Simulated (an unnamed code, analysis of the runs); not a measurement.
# (CH2)8 chain with direct metal-carbon ends, between Au (111) faces with adatoms

Wanted: the relaxed junction, T(E), conductance and thermopower.

Program: the unnamed code. Level of theory: DFT PBE, plane waves, PAW; relaxation of a junction, electrodes held but for their tips, in the first sound run; inputs show where later runs differ. Results are calculated unless marked as measured.

Most raw output is cut from this account.

## (1) Set-up

The cell holds 71 atoms: 47 Au, 8 C and 16 H. Cell: a = 8.825 Å, b = 8.825 Å, c = 25.254 Å, α = 90.0°, β = 90.0°, γ = 60.0°. Electrodes: Au (111) 3x3 face with an adatom; the apex atoms were set 11.180 Å apart; the free molecule is CCCCCCCC. Regions: lower lead, 28 atoms (28 Au); bridge, 24 atoms (8 C and 16 H); upper lead, 19 atoms (19 Au). The structure is stacked along c, and the current runs across the ab planes.

## (2) Relaxing the junction

The bridge and the electrodes' tips relax, while 45 atoms stay at the lead's spacing, so that the ends still repeat as a lead.

File input.yaml:

```yaml
crystal:
  lattice:
    - [8.8246926292, 0.0, 0.0]
    - [4.4123463146, 7.6424079975, 0.0]
    - [0.0, 0.0, 25.2539962935]
  atoms:
    - { symbol: Au, position: [0.833333333, 0.833333333, 0.0] }
    - { symbol: Au, position: [0.833333333, 0.166666667, 0.0] }
    - { symbol: Au, position: [0.833333333, 0.5, 0.0] }
    - { symbol: Au, position: [0.166666667, 0.833333333, 0.0] }
    - { symbol: Au, position: [0.166666667, 0.166666667, 0.0] }
    - { symbol: Au, position: [0.166666667, 0.5, 0.0] }
    - { symbol: Au, position: [0.5, 0.833333333, 0.0] }
    - { symbol: Au, position: [0.5, 0.166666667, 0.0] }
[... 59 atom lines left out ...]
    - { symbol: Au, position: [0.722222222, 0.055555556, 0.904895166] }
    - { symbol: Au, position: [0.055555556, 0.388888889, 0.904895166] }
    - { symbol: Au, position: [0.055555556, 0.722222222, 0.904895166] }
    - { symbol: Au, position: [0.055555556, 0.055555556, 0.904895166] }
kpoints:
  mp_grid: { grid: [2, 2, 1] }
scf:
  occupations: { method: fermi_dirac, width: 0.1 }
hamiltonian:
  xc: pbe
relax:
  constraints:
    - { sites: [0, 1, 2, 3, 4, 5, 6, 7, 8, 9, 10, 11, 12, 13, 14, 15, 16, 17, 18, 19, 20, 21, 22, 23, 24, 25, 26, 53, 54, 55, 56, 57, 58, 59, 60, 61, 62, 63, 64, 65, 66, 67, 68, 69, 70] }
  f_tol: 0.05
  max_steps: 35
```

Run with:

```sh
$ dft run input.yaml --threads 4 --pin off --max-ram 16384MiB --backend cpu --events-out ev --progress --plain --runs-dir out
```

The job ended after 24 min (4 threads of Arm Neoverse V1, shared host; peak memory 11 GiB).

The steps of the relaxation:

```csv
step,energy less that of the first step (eV),largest force component (eV/Å)
1,0.0000,0.7695
2,-0.0798,0.3885
3,-0.1109,0.1968
4,-0.0982,0.6703
5,-0.1162,0.0202
6,-0.1211,0.0924
7,-0.1294,0.1025
8,-0.1364,0.0647
9,-0.1394,0.0789
10,-0.1418,0.0960
11,-0.1433,0.1003
12,-0.1445,0.0843
13,-0.1454,0.0575
14,-0.1461,0.0347
15,-0.1467,0.0265
16,-0.1470,0.0384
```

Relaxation step 4 was tried and not accepted.

The atoms that moved most (Å):

```csv
atom,dx,dy,dz,length
H39,0.876,0.490,0.206,1.025
H40,1.009,0.086,-0.001,1.013
H37,0.597,0.695,0.325,0.972
H43,0.636,-0.453,0.193,0.804
C30,0.719,0.230,0.084,0.759
H45,0.518,-0.489,-0.007,0.712
H38,0.093,0.610,0.349,0.709
H46,0.395,-0.540,-0.047,0.670
```

This step gave:

- energy at zero smearing: -620274.0059 eV

The largest force component on a free atom ends at 0.038 eV/Å, under the limit of 0.05. The apex atoms end 11.27 Å apart, and their nearest bridge atoms lie at 2.08 Å (Au–C) and 2.08 Å (Au–C).

## (3) The open system

This step: DFT PBE, plane waves, PAW; transmission of a junction between electrodes (unnamed code).

The cell is now read as a scatterer between two semi-infinite leads, named by two sites one period apart. The scattering states in its self-consistent potential are matched to the leads' states at each energy. A mesh across the current samples the surface zone of the faces.

File input.yaml:

```yaml
crystal:
  lattice:
    - [8.8246926292, 0.0, 0.0]
    - [4.4123463146, 7.6424079975, 0.0]
    - [0.0, 0.0, 25.2539962935]
  atoms:
    - { symbol: Au, position: [0.833333333, 0.833333333, 0.0] }
    - { symbol: Au, position: [0.833333333, 0.166666667, 0.0] }
    - { symbol: Au, position: [0.833333333, 0.5, 0.0] }
    - { symbol: Au, position: [0.166666667, 0.833333333, 0.0] }
    - { symbol: Au, position: [0.166666667, 0.166666667, 0.0] }
    - { symbol: Au, position: [0.166666667, 0.5, 0.0] }
    - { symbol: Au, position: [0.5, 0.833333333, 0.0] }
    - { symbol: Au, position: [0.5, 0.166666667, 0.0] }
[... 59 atom lines left out ...]
    - { symbol: Au, position: [0.722222222, 0.055555556, 0.904895166] }
    - { symbol: Au, position: [0.055555556, 0.388888889, 0.904895166] }
    - { symbol: Au, position: [0.055555556, 0.722222222, 0.904895166] }
    - { symbol: Au, position: [0.055555556, 0.055555556, 0.904895166] }
kpoints:
  mp_grid: { grid: [4, 4, 1] }
scf:
  occupations: { method: fermi_dirac, width: 0.1 }
hamiltonian:
  xc: pbe
output:
  transmission:
    leads: [[62, 8]]
    e_range: [-1.26, 1.26]
    de: 0.035
    kmesh: [4, 4]
  dos: { projected: true, e_range: [-5, 4] }
  write_potential: true
  write_density: true
  volumetric_format: npy
  elf: true
```

Run time: 2.7 h. Hardware: 4 threads; peak memory 9.9 GiB.

Numbers from this step:

```yaml
energy_at_zero_smearing: -620275.9606 eV
transmission_at_the_energy_nearest_the_fermi_level_one_spin: 0.001030
step_of_the_lead_s_hamiltonian: 38.2 meV
conductance_of_the_junction: 0.001385 G₀
conductance_of_the_bulk_lead_a_3x3_cell_mean_over_the_mesh: 7.674 G₀
channels_of_the_bulk_lead_one_spin_mean_over_the_mesh: 7.438
```

Table of transmission, one spin by energy, zero at the Fermi level:

```csv
energy (eV),"transmission, one spin"
-1.26,0.00401
-1.16,0.00481
-1.01,0.00552
-0.98,0.00558
-0.91,0.00556
-0.77,0.00491
-0.67,0.00408
-0.53,0.00295
-0.42,0.00227
-0.32,0.00166
-0.17,0.00137
-0.07,0.00110
0.00,0.00103
0.07,0.00304
0.17,0.00127
0.32,5.8e-4
0.42,5.3e-4
0.49,0.00798
0.53,0.00470
0.67,4.6e-4
0.77,3.5e-4
0.91,2.9e-4
1.01,2.7e-4
1.16,2.6e-4
1.26,2.8e-4
```

Open channels of the lead, one spin against energy, zero at the Fermi level:

```csv
energy (eV),"open channels of the lead, one spin"
-1.190,5.69
-1.085,5.69
-1.015,5.69
-0.910,5.69
-0.805,5.69
-0.700,5.69
-0.595,5.81
-0.490,5.81
-0.385,6.44
-0.315,6.44
-0.210,7.69
-0.105,7.69
0.000,7.44
0.105,7.69
0.210,7.69
0.315,7.31
0.385,7.31
0.490,7.31
0.595,7.31
0.700,7.31
0.805,7.31
0.910,7.31
1.015,7.31
1.085,8.06
1.190,8.06
```

Planar mean of the electrostatic potential energy, less the Fermi level against z:

```csv
z (Å),"planar mean of the electrostatic potential energy, less the Fermi level (eV)"
0.0,-16.2
0.5,-10.5
1.0,0.00957
1.5,-1.36
2.0,-12.5
2.5,-16.0
3.0,-8.25
3.5,0.717
4.0,-3.09
4.5,-13.9
5.0,-15.0
5.5,-5.31
6.0,2.49
6.5,2.95
7.0,2.69
7.5,3.29
8.0,4.28
8.5,3.40
9.0,2.79
9.5,3.03
10.0,1.76
10.5,2.71
11.0,3.42
11.5,2.48
12.0,3.49
12.5,3.08
13.0,2.93
13.5,3.81
14.0,2.72
14.5,3.36
15.0,3.15
15.5,2.98
16.0,3.82
16.5,2.93
17.0,3.68
17.5,3.83
18.0,2.83
18.5,2.72
19.0,3.09
19.5,0.262
20.0,-11.2
20.5,-15.9
21.0,-9.16
21.5,0.466
22.0,-2.26
22.5,-13.4
23.0,-15.7
23.5,-6.97
24.0,0.881
24.5,-4.36
25.0,-14.7
```

Projected DOS an atom over height of the atomic layer and energy from the Fermi level. Layers: Au9 Au9 Au9 Au C H C2 H C C C C C Au Au9 Au9 (hydrogen named only where alone); broadened by a Gaussian of 0.15 eV, since few k-points sample the long cell.

Values in states/eV, 22 rows by 16 columns, each cell a mean:
```
0.28 0.22 0.16 0.10 0.03 0.00 0.00 0.01 0.00 0.00 0.00 0.00 0.04 0.11 0.16 0.22
0.27 0.22 0.30 0.12 0.04 0.00 0.00 0.01 0.00 0.00 0.00 0.00 0.04 0.12 0.30 0.22
0.21 0.21 0.25 0.18 0.08 0.00 0.00 0.02 0.00 0.00 0.01 0.00 0.08 0.19 0.26 0.21
0.12 0.18 0.16 0.16 0.08 0.00 0.00 0.02 0.00 0.00 0.01 0.00 0.08 0.17 0.16 0.17
0.17 0.28 0.28 0.21 0.08 0.00 0.01 0.02 0.00 0.00 0.01 0.00 0.09 0.22 0.28 0.28
0.31 0.31 0.31 0.25 0.10 0.00 0.01 0.03 0.00 0.00 0.01 0.00 0.09 0.25 0.31 0.31
0.31 0.24 0.30 0.33 0.10 0.00 0.01 0.03 0.00 0.00 0.01 0.01 0.09 0.33 0.30 0.24
0.21 0.19 0.25 0.42 0.08 0.00 0.01 0.03 0.00 0.00 0.01 0.01 0.08 0.41 0.25 0.19
0.22 0.25 0.32 0.71 0.09 0.00 0.01 0.04 0.00 0.00 0.02 0.01 0.09 0.68 0.32 0.25
0.45 0.44 0.55 0.81 0.08 0.00 0.01 0.03 0.00 0.00 0.01 0.01 0.08 0.74 0.55 0.44
1.22 1.10 1.16 1.29 0.06 0.00 0.01 0.02 0.00 0.00 0.01 0.01 0.06 1.15 1.15 1.10
2.56 2.48 2.34 2.50 0.10 0.01 0.03 0.02 0.01 0.01 0.01 0.02 0.08 2.23 2.34 2.49
2.03 2.35 2.75 4.40 0.13 0.04 0.08 0.05 0.04 0.03 0.03 0.06 0.11 4.03 2.77 2.36
1.68 2.08 2.63 5.58 0.16 0.08 0.18 0.11 0.10 0.10 0.06 0.11 0.16 5.48 2.63 2.07
1.85 1.89 2.73 3.82 0.16 0.15 0.42 0.15 0.39 0.38 0.21 0.17 0.17 4.16 2.73 1.90
2.45 1.73 2.60 2.58 0.18 0.26 0.88 0.11 0.78 0.69 0.62 0.41 0.19 2.87 2.60 1.73
1.85 1.82 2.47 2.27 0.18 0.20 0.66 0.08 0.44 0.46 0.65 0.47 0.21 2.23 2.48 1.82
1.91 1.96 2.93 1.92 0.23 0.16 0.44 0.06 0.21 0.33 0.35 0.43 0.22 1.76 2.93 1.96
2.94 2.59 2.95 1.70 0.24 0.12 0.41 0.10 0.22 0.29 0.23 0.33 0.24 1.60 2.95 2.59
2.62 2.67 2.41 1.63 0.22 0.13 0.36 0.16 0.24 0.20 0.17 0.22 0.26 1.76 2.38 2.67
2.49 2.23 2.04 1.54 0.28 0.13 0.34 0.15 0.23 0.16 0.18 0.23 0.27 1.74 2.05 2.23
2.20 1.85 1.78 1.29 0.26 0.11 0.29 0.08 0.15 0.15 0.13 0.24 0.25 1.19 1.79 1.85
```
Columns: height of the atomic layer (Å) from 0 to 22.9 (not evenly spaced); rows upwards: energy from the Fermi level (eV) from -4.97 to 1.47.

Valence density in the ca plane at fractional y = 0.394, with atoms of Au and C and H within 0.2 Å of it. It is the smooth field of the valence electrons, not physical close to the nuclei.

Ten steps, logarithmic in the rise over the least value, from '0' (0 e/Å³) to '9' (13 e/Å³), each cell a mean:
```
21123322235664210000000000000000000000000000
32234432122332100000000000000000000000000000
32234542112221100000000000001221000012200000
32234432123332100000000000012343100134310001
21122322235764210000000122123554211245421012
11112211258987310000001344334555323355421123
11111111368997421000001455555555544455432223
11112221258986421111001345555445555544444433
21123322235664222332100235554334555433455542
32234432122332224553110124543113454322355532
32234542112222235654210112321012343211244421
32234432123332234553211111110001222100122210
21122322235764323332112110000000110000011100
11112211258987422211123320000000000000000000
11111111368997421100124421000000000000000000
11112221258986310000023320000000000000000000
21123322235664210000001110000000000000000000
32234432122332100000000000000000000000000000
32234542112221100000000000000000000000000000
32234432123332100000000000000000000000000000
21122322235764210000000000000000000000000000
11112211258987310000000000000000000000000000
11111111368997410000000000000000000000000000
11112221258986310000000000000000000000000000
```
Columns run along c (16.0 Å, from fractional 0.03 to 0.66 of the cell), rows up along a (8.8 Å). Atoms in or near the plane, at fractional coordinates: Au at (0.19, 0.06), Au at (0.19, 0.39), Au at (0.19, 0.72), C at (0.41, 0.65), C at (0.46, 0.73), C at (0.51, 0.65), H at (0.37, 0.74), H at (0.56, 0.84).

ELF in the ca plane at fractional y = 0.394, with atoms of Au and C and H within 0.2 Å of it. It is the smooth field of the valence electrons, not physical close to the nuclei.

Ten even steps from '0' (0.00 × 1e-1) to '9' (9.98 × 1e-1), each cell a mean:
```
00000233100025651000110000012222211244432122
00001465300058983002662000012233221122221223
41002687510179995005997100012333321112111234
86102788610289995007999400012233221122221223
99523677520279984017999400001222211244432122
99856634653467863115997300001112112456642212
99868835876774565334674111111111112467653211
98527867853786686555443222211112112456542212
45325635621565675465333233321222211244432122
14565312565531355564222344322233321122221223
02453101688510146652012344322233321112211234
00111001688510145531012344322233221122221223
31000000476400144310012233212222211244432122
84000000244200023200001222111122112456542212
98300000011000011100001111111111112467653211
99500000000000000000000000001122112456542212
99510000000000000000000000011222211244432122
87400000000000000000000000012233221122221223
54100000000000000000000000112333321112211234
11000000000000000000000000112233221122221223
00000000000000000000000000012222211244432122
00000000000000000000000000011122112456642212
00000000000000000000000000011121112467653211
00000010000002210000000000011222112356542212
```
Columns run along c (16.0 Å, from fractional 0.37 to 1.00 of the cell), rows up along a (8.8 Å). Atoms in or near the plane, at fractional coordinates: C at (0.41, 0.65), C at (0.46, 0.73), C at (0.51, 0.65), H at (0.37, 0.74), H at (0.56, 0.84), Au at (0.90, 0.39), Au at (0.90, 0.72), Au at (0.90, 0.06).

Electrostatic potential energy in the ca plane at fractional y = 0.394, with atoms of Au and C and H within 0.2 Å of it. With pseudopotentials it is smooth inside the atoms' cores, unlike the true potential.

Ten even steps from '0' (-41 eV) to '9' (13 eV), each cell a mean:
```
99988889985236899999999999999999999999999999
89986678998889999999999999999999999999999999
78875578999999999999999999999999999998999999
89987678998778999999999999999889999984799999
99998889974236899999999989998437999973799998
99999999850002799999999638886003899843799998
99999999840001699999999515455104656621688998
99999999850002799999999871016656201654765788
99998889985236898889999981016887100688720389
89986678998888987568999996458998524899830389
78875578999999985347999999899999878999976799
89987678998778986558999999999999999999999999
99998889974236898789999999999999999999999999
99999999850002799999998899999999999999999999
99999999840001699999996589999999999999999999
99999999850002799999996599999999999999999999
99998889985236899999999999999999999999999999
89986678998889999999999999999999999999999999
78875578999999999999999999999999999999999999
89987678998778999999999999999999999999999999
99998889974236899999999999999999999999999999
99999999850002799999999999999999999999999999
99999999840001699999999999999999999999999999
99999999851002799999999999999999999999999999
```
Columns run along c (16.0 Å, from fractional 0.03 to 0.66 of the cell; values clipped at the 3rd and 97th percentile), rows up along a (8.8 Å). Atoms in or near the plane, at fractional coordinates: Au at (0.19, 0.06), Au at (0.19, 0.39), Au at (0.19, 0.72), C at (0.41, 0.65), C at (0.46, 0.73), C at (0.51, 0.65), H at (0.37, 0.74), H at (0.56, 0.84).

By hand: the program gives 1.5915 × 10^11 S/m² over the cell's cross-section of 67.44 Å² = 6.744 × 10^-19 m², so one cell conducts 1.073 × 10^-7 S. Divided by G0 = 2e²/h = 7.748 × 10^-5 S this is 0.00139 G0, a resistance of 9317 kΩ.

The conductance is 0.00139 G₀; the transmission at the nearest energy alone would give 0.00103 G₀, so T(E) varies within the thermal window. The value hangs on where a semilocal functional puts the molecule's levels, which is known only roughly. This chain holds gauche bonds, so it is not the stretched conformer. The lead's Hamiltonian steps by 38.2 meV, which the program calls too much for a lead. The largest term of the program's error estimate is 159 %, from the k-mesh.

## (4) Landauer integrals

This step: Landauer integrals over the computed T(E), interpolated linearly between its energies (analysis of the runs above).

Conductance and thermopower are moments of T(E) over the thermal window; sliding the window along E stands for a gate that leaves T(E) rigid.

This step gave:

```
conductance at 300 K, interpolated from T(E) : 0.001394 G₀
thermopower at 300 K                         : -45.97 μV/K
Lorenz number over L0                        : 1.174
```

T(E) held rigid; rough near sharp steps of T(E). The conductance at 300 K by shift of the leads' level:

shift of the leads' level (eV), conductance at 300 K (G₀) and a bar:
```
   -0.900    0.00549 ##############################
   -0.850    0.00533 #############################
   -0.800    0.00508 ############################
   -0.750    0.00474 ##########################
   -0.700    0.00436 #######################
   -0.650    0.00394 #####################
   -0.600    0.00353 ###################
   -0.550    0.00315 ################
   -0.500    0.00279 ##############
   -0.450    0.00247 #############
   -0.400    0.00218 ###########
   -0.350    0.00191 #########
   -0.300    0.00170 ########
   -0.250    0.00155 #######
   -0.200    0.00142 ######
   -0.150    0.00130 ######
   -0.100    0.00119 #####
   -0.050    0.00116 #####
    0.000    0.00139 ######
    0.050    0.00206 ##########
    0.100    0.00237 ############
    0.150    0.00182 #########
    0.200    0.00119 #####
    0.250    0.00083 ###
    0.300    0.00065 ##
    0.350    0.00063 ##
    0.400    0.00097 ####
    0.450    0.00245 ############
    0.500    0.00407 ######################
    0.550    0.00279 ##############
    0.600    0.00121 #####
    0.650    0.00062 ##
    0.700    0.00044 #
    0.750    0.00037 
    0.800    0.00034 
    0.850    0.00031 
    0.900    0.00030
```

[end of part 1 of 2]

[Logs are printed without paths, hosts, clocks, repeated set-up lines and the standing remarks that a program may print on its own settings, such as how far it seeks lower states.]

[Hosts, paths, dates, database ids (printed as entryN), source tags and the programs' standing remarks are cut or masked in the printed files.]
